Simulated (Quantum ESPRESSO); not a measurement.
# HfO2(111): a series in the number of trilayers, part 10 of 11

Wanted: a table for HfO2(111) against the number of trilayers, and what can be fitted to it.

Quantum ESPRESSO 7.5; plane-wave DFT, PBE, GBRV ultrasoft pseudopotentials.

So far. Step 13 (Relaxing the ions, 3 trilayers): The relaxation lowers the energy by 7 meV an atom. Step 17 (Relaxation with pw.x, 6 trilayers): The relaxation lowers the energy by 4 meV an atom.

### Step 21. Relaxing the ions, 7 trilayers

System of this step: HfO2(111), 7 trilayers. The cell holds 21 atoms: 14 O and 7 Hf. Cell: a = 3.595 Å, b = 3.595 Å, c = 35.124 Å, α = 90.0°, β = 90.0°, γ = 120.0°. It derives from HfO2. Vacuum lies along c.

The input, m5.relax.in:

```
&control
  prefix = 'm5.relax'
  outdir = './out'
  pseudo_dir = './pseudo'
  nstep = 90
  forc_conv_thr = 6e-05
  calculation = 'relax'
  etot_conv_thr = 1e-07
/
&system
  ibrav = 0
  nat = 21
  ntyp = 2
  ecutwfc = 40
  ecutrho = 200
  occupations = 'fixed'
/
&electrons
  conv_thr = 1e-10
  mixing_beta = 0.4
  electron_maxstep = 120
/
&ions
/
ATOMIC_SPECIES
  O   15.9990  o_pbe_v1.2.uspp.F.UPF
  Hf  178.4900  hf_pbe_v1.uspp.F.UPF
CELL_PARAMETERS angstrom
  3.59501195800000 0.00000000000000 0.00000000000000
  -1.79750597900000 3.11337168288421 0.00000000000000
  0.00000000000000 0.00000000000000 35.12395956811844
ATOMIC_POSITIONS crystal
  O   0.666666666700 0.333333333300 0.228397988874
  Hf  0.000000000000 0.000000000000 0.249290451268
  O   0.333333333300 0.666666666700 0.270182913662
  O   0.000000000000 0.000000000000 0.311967838451
  Hf  0.333333333300 0.666666666700 0.332860300845
  O   0.666666666700 0.333333333300 0.353752763240
  O   0.333333333300 0.666666666700 0.395537688028
  Hf  0.666666666700 0.333333333300 0.416430150423
  O   0.000000000000 0.000000000000 0.437322612817
  O   0.666666666700 0.333333333300 0.479107537606
  Hf  0.000000000000 0.000000000000 0.500000000000
  O   0.333333333300 0.666666666700 0.520892462394
  O   0.000000000000 0.000000000000 0.562677387183
  Hf  0.333333333300 0.666666666700 0.583569849577
  O   0.666666666700 0.333333333300 0.604462311972
  O   0.333333333300 0.666666666700 0.646247236760
  Hf  0.666666666700 0.333333333300 0.667139699155
  O   0.000000000000 0.000000000000 0.688032161549
  O   0.666666666700 0.333333333300 0.729817086338
  Hf  0.000000000000 0.000000000000 0.750709548732
  O   0.333333333300 0.666666666700 0.771602011126
K_POINTS automatic
  6 6 1 0 0 0
```

Started as:

```sh
OMP_NUM_THREADS=1 mpirun -n 8 pw.x -nk 2 -in m5.relax.in > m5.relax.out
```

The program printed:

```text
[banner, memory and clock lines left out]
Program PWSCF v.7.5 starts
[...]
Message from routine setup:
[...]
number of electrons       =       168.00
     number of Kohn-Sham states=           84
     kinetic-energy cutoff     =      40.0000  Ry
     charge density cutoff     =     200.0000  Ry
[...]
number of k points=     7
[...]
Dense  grid:   126887 G-vectors     FFT dimensions: (  32,  32, 300)
[...]
negative rho (up, down):  8.180E-01 0.000E+00
     Starting wfcs are  147 randomized atomic wfcs
[...]
negative rho (up, down):  7.894E-01 0.000E+00
[...]
estimated scf accuracy    <       7.69029602 Ry
[...]
negative rho (up, down):  7.866E-01 0.000E+00
[...]
estimated scf accuracy    <       1.33701939 Ry
[...]
negative rho (up, down):  7.963E-01 0.000E+00
[...]
estimated scf accuracy    <       0.15338521 Ry
[...]
negative rho (up, down):  7.995E-01 0.000E+00
[...]
estimated scf accuracy    <       0.00766900 Ry
[...]
negative rho (up, down):  8.018E-01 0.000E+00
[...]
estimated scf accuracy    <       0.00389939 Ry
[...]
negative rho (up, down):  8.025E-01 0.000E+00
[...]
estimated scf accuracy    <       0.00041651 Ry
[...]
negative rho (up, down):  8.026E-01 0.000E+00
[...]
estimated scf accuracy    <       0.00013340 Ry
[...]
negative rho (up, down):  8.027E-01 0.000E+00
[...]
estimated scf accuracy    <       0.00001656 Ry
[...]
negative rho (up, down):  8.027E-01 0.000E+00
[...]
estimated scf accuracy    <       0.00000207 Ry
[...]
negative rho (up, down):  8.027E-01 0.000E+00
[...]
estimated scf accuracy    <       0.00000155 Ry
[...]
negative rho (up, down):  8.027E-01 0.000E+00
[...]
estimated scf accuracy    <       0.00000081 Ry
[...]
negative rho (up, down):  8.027E-01 0.000E+00
[...]
estimated scf accuracy    <       0.00000021 Ry
[...]
negative rho (up, down):  8.027E-01 0.000E+00
[...]
estimated scf accuracy    <       0.00000005 Ry
[...]
negative rho (up, down):  8.027E-01 0.000E+00
[...]
estimated scf accuracy    <          9.7E-09 Ry
[...]
negative rho (up, down):  8.027E-01 0.000E+00
[...]
estimated scf accuracy    <          6.3E-09 Ry
[...]
negative rho (up, down):  8.027E-01 0.000E+00
[...]
estimated scf accuracy    <          8.9E-10 Ry
[...]
negative rho (up, down):  8.027E-01 0.000E+00
[...]
estimated scf accuracy    <          1.7E-10 Ry
[...]
negative rho (up, down):  8.027E-01 0.000E+00
[...]
highest occupied level (ev):     4.4885
!    total energy              =   -1568.11496436 Ry
     estimated scf accuracy    <          9.5E-12 Ry
[...]
one-electron contribution =  -17296.02004204 Ry
     hartree contribution      =    8703.89417642 Ry
     xc contribution           =    -633.51683490 Ry
     ewald contribution        =    7657.52773616 Ry
     convergence has been achieved in  18 iterations
     negative rho (up, down):  8.027E-01 0.000E+00
[...]
Total force =     0.070474     Total SCF correction =     0.000010
[...]
negative rho (up, down):  8.019E-01 0.000E+00
[...]
negative rho (up, down):  8.021E-01 0.000E+00
[...]
estimated scf accuracy    <       0.00252400 Ry
[...]
negative rho (up, down):  8.021E-01 0.000E+00
[...]
estimated scf accuracy    <       0.00154064 Ry
[...]
negative rho (up, down):  8.022E-01 0.000E+00
[...]
estimated scf accuracy    <       0.00005197 Ry
[...]
negative rho (up, down):  8.022E-01 0.000E+00
[...]
estimated scf accuracy    <       0.00003248 Ry
[...]
negative rho (up, down):  8.022E-01 0.000E+00
[...]
estimated scf accuracy    <       0.00000582 Ry
[...]
negative rho (up, down):  8.022E-01 0.000E+00
[...]
estimated scf accuracy    <       0.00000264 Ry
[...]
negative rho (up, down):  8.022E-01 0.000E+00
[...]
estimated scf accuracy    <       0.00000031 Ry
[...]
negative rho (up, down):  8.022E-01 0.000E+00
[...]
estimated scf accuracy    <       0.00000013 Ry
[...]
negative rho (up, down):  8.022E-01 0.000E+00
[...]
estimated scf accuracy    <          6.3E-09 Ry
[...]
negative rho (up, down):  8.022E-01 0.000E+00
[...]
estimated scf accuracy    <          5.0E-09 Ry
[...]
negative rho (up, down):  8.022E-01 0.000E+00
[...]
estimated scf accuracy    <          2.5E-09 Ry
[...]
negative rho (up, down):  8.022E-01 0.000E+00
[...]
highest occupied level (ev):     4.3669
!    total energy              =   -1568.11856506 Ry
     estimated scf accuracy    <          6.0E-11 Ry
[...]
one-electron contribution =  -17309.59689230 Ry
     hartree contribution      =    8709.94158007 Ry
     xc contribution           =    -633.52113180 Ry
     ewald contribution        =    7665.05787897 Ry
     convergence has been achieved in  12 iterations
     negative rho (up, down):  8.022E-01 0.000E+00
[...]
Total force =     0.034861     Total SCF correction =     0.000034
[...]
negative rho (up, down):  8.012E-01 0.000E+00
[...]
negative rho (up, down):  8.013E-01 0.000E+00
[...]
estimated scf accuracy    <       0.00269351 Ry
[...]
negative rho (up, down):  8.013E-01 0.000E+00
[...]
estimated scf accuracy    <       0.00142053 Ry
[...]
negative rho (up, down):  8.013E-01 0.000E+00
[...]
estimated scf accuracy    <       0.00005919 Ry
[...]
negative rho (up, down):  8.013E-01 0.000E+00
[...]
estimated scf accuracy    <       0.00002710 Ry
[...]
negative rho (up, down):  8.013E-01 0.000E+00
[...]
estimated scf accuracy    <       0.00000438 Ry
[...]
negative rho (up, down):  8.013E-01 0.000E+00
[...]
estimated scf accuracy    <       0.00000154 Ry
[...]
negative rho (up, down):  8.013E-01 0.000E+00
[...]
estimated scf accuracy    <       0.00000017 Ry
[...]
negative rho (up, down):  8.013E-01 0.000E+00
[...]
estimated scf accuracy    <       0.00000008 Ry
[...]
negative rho (up, down):  8.013E-01 0.000E+00
[...]
estimated scf accuracy    <          6.7E-09 Ry
[...]
negative rho (up, down):  8.013E-01 0.000E+00
[...]
estimated scf accuracy    <          6.8E-09 Ry
[...]
negative rho (up, down):  8.013E-01 0.000E+00
[...]
estimated scf accuracy    <          5.5E-10 Ry
[...]
negative rho (up, down):  8.013E-01 0.000E+00
[...]
estimated scf accuracy    <          1.4E-10 Ry
[...]
negative rho (up, down):  8.013E-01 0.000E+00
[...]
highest occupied level (ev):     4.2833
[...]
estimated scf accuracy    <       0.00000003 Ry
[...]
negative rho (up, down):  8.012E-01 0.000E+00
[...]
estimated scf accuracy    <          5.4E-09 Ry
[...]
negative rho (up, down):  8.012E-01 0.000E+00
[...]
estimated scf accuracy    <          1.3E-09 Ry
[...]
negative rho (up, down):  8.012E-01 0.000E+00
[...]
estimated scf accuracy    <          3.3E-10 Ry
[...]
negative rho (up, down):  8.012E-01 0.000E+00
[...]
highest occupied level (ev):     4.2822
!    total energy              =   -1568.12022413 Ry
     estimated scf accuracy    <          2.4E-11 Ry
[...]
one-electron contribution =  -17320.24497937 Ry
     hartree contribution      =    8714.80572805 Ry
     xc contribution           =    -633.52342204 Ry
     ewald contribution        =    7670.84244922 Ry
     convergence has been achieved in  10 iterations
     negative rho (up, down):  8.012E-01 0.000E+00
[...]
Total force =     0.009150     Total SCF correction =     0.000022
[...]
negative rho (up, down):  8.012E-01 0.000E+00
[...]
negative rho (up, down):  8.012E-01 0.000E+00
[...]
estimated scf accuracy    <       0.00007495 Ry
[...]
negative rho (up, down):  8.012E-01 0.000E+00
[...]
estimated scf accuracy    <       0.00001451 Ry
[...]
negative rho (up, down):  8.012E-01 0.000E+00
[...]
estimated scf accuracy    <       0.00000162 Ry
[...]
negative rho (up, down):  8.012E-01 0.000E+00
[...]
estimated scf accuracy    <       0.00000039 Ry
[...]
negative rho (up, down):  8.012E-01 0.000E+00
[...]
estimated scf accuracy    <       0.00000008 Ry
[...]
negative rho (up, down):  8.012E-01 0.000E+00
[...]
estimated scf accuracy    <       0.00000002 Ry
[...]
negative rho (up, down):  8.012E-01 0.000E+00
[...]
estimated scf accuracy    <          2.7E-09 Ry
[...]
negative rho (up, down):  8.012E-01 0.000E+00
[...]
estimated scf accuracy    <          5.5E-10 Ry
[...]
negative rho (up, down):  8.012E-01 0.000E+00
[...]
estimated scf accuracy    <          2.8E-10 Ry
[...]
negative rho (up, down):  8.012E-01 0.000E+00
[...]
highest occupied level (ev):     4.2920
!    total energy              =   -1568.12030251 Ry
     estimated scf accuracy    <          1.3E-11 Ry
[...]
one-electron contribution =  -17319.74719097 Ry
     hartree contribution      =    8714.63930375 Ry
     xc contribution           =    -633.52336632 Ry
     ewald contribution        =    7670.51095104 Ry
     convergence has been achieved in  10 iterations
     negative rho (up, down):  8.012E-01 0.000E+00
[...]
Total force =     0.002625     Total SCF correction =     0.000015
[...]
negative rho (up, down):  8.012E-01 0.000E+00
[...]
negative rho (up, down):  8.012E-01 0.000E+00
[...]
estimated scf accuracy    <       0.00000505 Ry
[...]
negative rho (up, down):  8.012E-01 0.000E+00
[...]
estimated scf accuracy    <       0.00000240 Ry
[...]
negative rho (up, down):  8.012E-01 0.000E+00
[...]
estimated scf accuracy    <       0.00000007 Ry
[...]
negative rho (up, down):  8.012E-01 0.000E+00
[...]
estimated scf accuracy    <       0.00000005 Ry
[...]
negative rho (up, down):  8.012E-01 0.000E+00
[...]
estimated scf accuracy    <          8.0E-09 Ry
[...]
negative rho (up, down):  8.012E-01 0.000E+00
[...]
estimated scf accuracy    <          4.7E-09 Ry
[...]
negative rho (up, down):  8.012E-01 0.000E+00
[...]
estimated scf accuracy    <          8.9E-10 Ry
[...]
negative rho (up, down):  8.012E-01 0.000E+00
[...]
estimated scf accuracy    <          3.3E-10 Ry
[...]
negative rho (up, down):  8.012E-01 0.000E+00
[...]
estimated scf accuracy    <          6.0E-11 Ry
[...]
negative rho (up, down):  8.012E-01 0.000E+00
[...]
highest occupied level (ev):     4.2943
!    total energy              =   -1568.12030939 Ry
     estimated scf accuracy    <          2.6E-13 Ry
[...]
one-electron contribution =  -17319.80947545 Ry
     hartree contribution      =    8714.68582082 Ry
     xc contribution           =    -633.52416942 Ry
     ewald contribution        =    7670.52751467 Ry
     convergence has been achieved in  10 iterations
     negative rho (up, down):  8.012E-01 0.000E+00
[...]
Total force =     0.002148     Total SCF correction =     0.000001
[...]
negative rho (up, down):  8.011E-01 0.000E+00
[...]
negative rho (up, down):  8.011E-01 0.000E+00
[...]
estimated scf accuracy    <       0.00000833 Ry
[...]
negative rho (up, down):  8.011E-01 0.000E+00
[...]
estimated scf accuracy    <       0.00000396 Ry
[...]
negative rho (up, down):  8.011E-01 0.000E+00
[...]
estimated scf accuracy    <       0.00000011 Ry
[...]
negative rho (up, down):  8.011E-01 0.000E+00
[...]
estimated scf accuracy    <       0.00000014 Ry
[...]
negative rho (up, down):  8.011E-01 0.000E+00
[...]
estimated scf accuracy    <       0.00000003 Ry
[...]
negative rho (up, down):  8.011E-01 0.000E+00
[...]
estimated scf accuracy    <       0.00000001 Ry
[...]
negative rho (up, down):  8.011E-01 0.000E+00
[...]
estimated scf accuracy    <       0.00002145 Ry
[...]
negative rho (up, down):  8.009E-01 0.000E+00
[...]
estimated scf accuracy    <       0.00000995 Ry
[...]
negative rho (up, down):  8.009E-01 0.000E+00
[...]
estimated scf accuracy    <       0.00000026 Ry
[...]
negative rho (up, down):  8.009E-01 0.000E+00
[...]
estimated scf accuracy    <       0.00000036 Ry
[...]
negative rho (up, down):  8.009E-01 0.000E+00
[...]
estimated scf accuracy    <       0.00000007 Ry
[...]
negative rho (up, down):  8.009E-01 0.000E+00
[...]
estimated scf accuracy    <       0.00000004 Ry
[...]
negative rho (up, down):  8.009E-01 0.000E+00
[...]
estimated scf accuracy    <          7.9E-10 Ry
[...]
negative rho (up, down):  8.009E-01 0.000E+00
[...]
estimated scf accuracy    <          5.3E-09 Ry
[...]
negative rho (up, down):  8.009E-01 0.000E+00
[...]
estimated scf accuracy    <          3.5E-11 Ry
[...]
negative rho (up, down):  8.009E-01 0.000E+00
[...]
highest occupied level (ev):     4.2968
!    total energy              =   -1568.12032186 Ry
     estimated scf accuracy    <          1.7E-12 Ry
[...]
one-electron contribution =  -17320.59197419 Ry
     hartree contribution      =    8715.09540819 Ry
     xc contribution           =    -633.52725767 Ry
     ewald contribution        =    7670.90350181 Ry
     convergence has been achieved in  10 iterations
     negative rho (up, down):  8.009E-01 0.000E+00
[...]
Total force =     0.001209     Total SCF correction =     0.000003
[...]
negative rho (up, down):  8.006E-01 0.000E+00
[...]
negative rho (up, down):  8.006E-01 0.000E+00
[...]
estimated scf accuracy    <       0.00003118 Ry
[...]
negative rho (up, down):  8.006E-01 0.000E+00
[...]
estimated scf accuracy    <       0.00001413 Ry
[...]
negative rho (up, down):  8.006E-01 0.000E+00
[...]
estimated scf accuracy    <       0.00000037 Ry
[...]
negative rho (up, down):  8.006E-01 0.000E+00
[...]
estimated scf accuracy    <       0.00000051 Ry
[...]
negative rho (up, down):  8.006E-01 0.000E+00
[...]
estimated scf accuracy    <       0.00000007 Ry
[...]
negative rho (up, down):  8.006E-01 0.000E+00
[...]
estimated scf accuracy    <       0.00000006 Ry
[...]
negative rho (up, down):  8.006E-01 0.000E+00
[...]
estimated scf accuracy    <          3.7E-09 Ry
[...]
negative rho (up, down):  8.006E-01 0.000E+00
[...]
estimated scf accuracy    <       0.00000001 Ry
[...]
negative rho (up, down):  8.006E-01 0.000E+00
[...]
estimated scf accuracy    <          5.5E-11 Ry
[...]
negative rho (up, down):  8.006E-01 0.000E+00
[...]
estimated scf accuracy    <          2.9E-11 Ry
[...]
negative rho (up, down):  8.006E-01 0.000E+00
[...]
```

Elapsed: 18 min, on 8 MPI ranks of Arm Neoverse N1, shared host; peak memory 1.7 GiB.

The steps of the relaxation:

| step | energy less that of the first step (eV) | largest force (eV/Å) |
| --- | --- | --- |
| 1 | 0.0000 | 0.9485 |
| 2 | -0.0490 | 0.3811 |
| 3 | -0.0685 | 0.2306 |
| 4 | -0.0716 | 0.0976 |
| 5 | -0.0726 | 0.0343 |
| 6 | -0.0727 | 0.0257 |
| 7 | -0.0728 | 0.0186 |
| 8 | -0.0729 | 0.0132 |
| 9 | -0.0729 | 0.0112 |
| 10 | -0.0729 | 0.0087 |
| 11 | -0.0730 | 0.0048 |
| 12 | -0.0730 | 0.0024 |
| 13 | -0.0730 | 0.0020 |
| 14 | -0.0730 | 0.0014 |

The atoms that moved most (Å):

| atom | dx | dy | dz | length |
| --- | --- | --- | --- | --- |
| Hf2 | 0.000 | 0.000 | 0.035 | 0.035 |
| Hf20 | 0.000 | 0.000 | -0.035 | 0.035 |
| O19 | 0.000 | 0.000 | -0.035 | 0.035 |
| O3 | 0.000 | 0.000 | 0.035 | 0.035 |
| O4 | 0.000 | 0.000 | -0.022 | 0.022 |
| O18 | 0.000 | 0.000 | 0.022 | 0.022 |
| O1 | 0.000 | 0.000 | -0.021 | 0.021 |
| O21 | 0.000 | 0.000 | 0.021 | 0.021 |

The relaxation lowers the energy by 3 meV an atom.

This step gave:

* free energy: -21335.3639 eV
* valence top, on the run's zero: 4.298 eV

### Step 22. Self-consistent run, 7 trilayers

The input, m5.f0.in:

```
&control
  prefix = 'm5.f0'
  outdir = './out'
  pseudo_dir = './pseudo'
  calculation = 'scf'
  tprnfor = .true.
  tefield = .true.
  dipfield = .true.
/
&system
  ibrav = 0
  nat = 21
  ntyp = 2
  ecutwfc = 40
  ecutrho = 200
  occupations = 'fixed'
  edir = 3
  emaxpos = 0.97
  eopreg = 0.04
  eamp = 0.0
  nbnd = 88
/
&electrons
  conv_thr = 1e-09
  mixing_beta = 0.4
  electron_maxstep = 120
  mixing_mode = 'plain'
/
ATOMIC_SPECIES
  O   15.9990  o_pbe_v1.2.uspp.F.UPF
  Hf  178.4900  hf_pbe_v1.uspp.F.UPF
CELL_PARAMETERS angstrom
  3.59501195800000 0.00000000000000 0.00000000000000
  -1.79750597900000 3.11337168288421 0.00000000000000
  0.00000000000000 0.00000000000000 35.12395956811844
ATOMIC_POSITIONS crystal
  O   0.666666666700 0.333333333300 0.227787042400
  Hf  0.000000000000 0.000000000000 0.250287538400
  O   0.333333333300 0.666666666700 0.271167254200
  O   0.000000000000 0.000000000000 0.311327986000
  Hf  0.333333333300 0.666666666700 0.332446154300
  O   0.666666666700 0.333333333300 0.353358210600
  O   0.333333333300 0.666666666700 0.395514210600
  Hf  0.666666666700 0.333333333300 0.416397318700
  O   0.000000000000 0.000000000000 0.437320826700
  O   0.666666666700 0.333333333300 0.479070770100
  Hf  0.000000000000 0.000000000000 0.500000000000
  O   0.333333333300 0.666666666700 0.520929229900
  O   0.000000000000 0.000000000000 0.562679173300
  Hf  0.333333333300 0.666666666700 0.583602681300
  O   0.666666666700 0.333333333300 0.604485789400
  O   0.333333333300 0.666666666700 0.646641789400
  Hf  0.666666666700 0.333333333300 0.667553845700
  O   0.000000000000 0.000000000000 0.688672014000
  O   0.666666666700 0.333333333300 0.728832745800
  Hf  0.000000000000 0.000000000000 0.749712461600
  O   0.333333333300 0.666666666700 0.772212957600
K_POINTS automatic
  6 6 1 0 0 0
```

Started as:

```sh
OMP_NUM_THREADS=1 mpirun -n 8 pw.x -nk 2 -in m5.f0.in > m5.f0.out
```

The program printed:

```text
[banner, memory and clock lines left out]
Program PWSCF v.7.5 starts
[...]
number of electrons       =       168.00
     number of Kohn-Sham states=           88
     kinetic-energy cutoff     =      40.0000  Ry
     charge density cutoff     =     200.0000  Ry
[...]
number of k points=    20
[...]
Dense  grid:   126887 G-vectors     FFT dimensions: (  32,  32, 300)
[...]
negative rho (up, down):  8.151E-01 0.000E+00
[...]
Starting wfcs are  147 randomized atomic wfcs
[...]
negative rho (up, down):  7.869E-01 0.000E+00
[...]
estimated scf accuracy    <       7.69254487 Ry
[...]
negative rho (up, down):  7.844E-01 0.000E+00
[...]
estimated scf accuracy    <       1.32808415 Ry
[...]
negative rho (up, down):  7.936E-01 0.000E+00
[...]
estimated scf accuracy    <       0.15310305 Ry
[...]
negative rho (up, down):  7.965E-01 0.000E+00
[...]
estimated scf accuracy    <       0.01006150 Ry
[...]
negative rho (up, down):  7.991E-01 0.000E+00
[...]
estimated scf accuracy    <       0.00456053 Ry
[...]
negative rho (up, down):  8.002E-01 0.000E+00
[...]
estimated scf accuracy    <       0.00049507 Ry
[...]
negative rho (up, down):  8.004E-01 0.000E+00
[...]
estimated scf accuracy    <       0.00012466 Ry
[...]
negative rho (up, down):  8.004E-01 0.000E+00
[...]
estimated scf accuracy    <       0.00001335 Ry
[...]
negative rho (up, down):  8.004E-01 0.000E+00
[...]
estimated scf accuracy    <       0.00000246 Ry
[...]
negative rho (up, down):  8.004E-01 0.000E+00
[...]
estimated scf accuracy    <       0.00000032 Ry
[...]
negative rho (up, down):  8.004E-01 0.000E+00
[...]
estimated scf accuracy    <       0.00000004 Ry
[...]
negative rho (up, down):  8.004E-01 0.000E+00
[...]
estimated scf accuracy    <       0.00000003 Ry
[...]
negative rho (up, down):  8.004E-01 0.000E+00
[...]
estimated scf accuracy    <          1.5E-09 Ry
[...]
negative rho (up, down):  8.004E-01 0.000E+00
[...]
Total length         63.7197 bohr
[...]
estimated scf accuracy    <          2.6E-09 Ry
[...]
negative rho (up, down):  8.004E-01 0.000E+00
[...]
Computed dipole along edir(3) :
        Dipole                0.0000 Ry au,          0.0000 Debye
        Dipole field          0.0000 Ry au,
        Potential amp.       -0.0000 Ry
        Total length         63.7197 bohr
[...]
highest occupied, lowest unoccupied level (ev):     4.2977    8.2256
!    total energy              =   -1568.12032684 Ry
     estimated scf accuracy    <          1.0E-10 Ry
[...]
one-electron contribution =  -17322.38486041 Ry
     hartree contribution      =    8715.99961763 Ry
     xc contribution           =    -633.53080108 Ry
     ewald contribution        =    7671.79571702 Ry
     electric field correction =       0.00000000 Ry
     convergence has been achieved in  15 iterations
     negative rho (up, down):  8.004E-01 0.000E+00
[...]
Total force =     0.000134     Total SCF correction =     0.000015
[...]
```

Wall time 4.6 min (8 MPI ranks); peak memory 1.9 GiB.

Numbers from this step:

* dipole along the normal: 0 e·Å
* conduction bottom, on the run's zero: 8.226 eV
* gap by band count: 3.928 eV

(Continued in part 11 of 11.)

[Logs are printed without paths, hosts, clocks, repeated set-up lines and the standing remarks that a program may print on its own settings, such as how far it seeks lower states.]

[Hosts, paths, dates, database ids (printed as entryN), source tags and the programs' standing remarks are cut or masked in the printed files.]

[Maps of the electrostatic potential energy from the unnamed code leave out the sawtooth potential of an applied field or a dipole correction, so their vacuum need not be flat; planar profiles and work functions include it.]
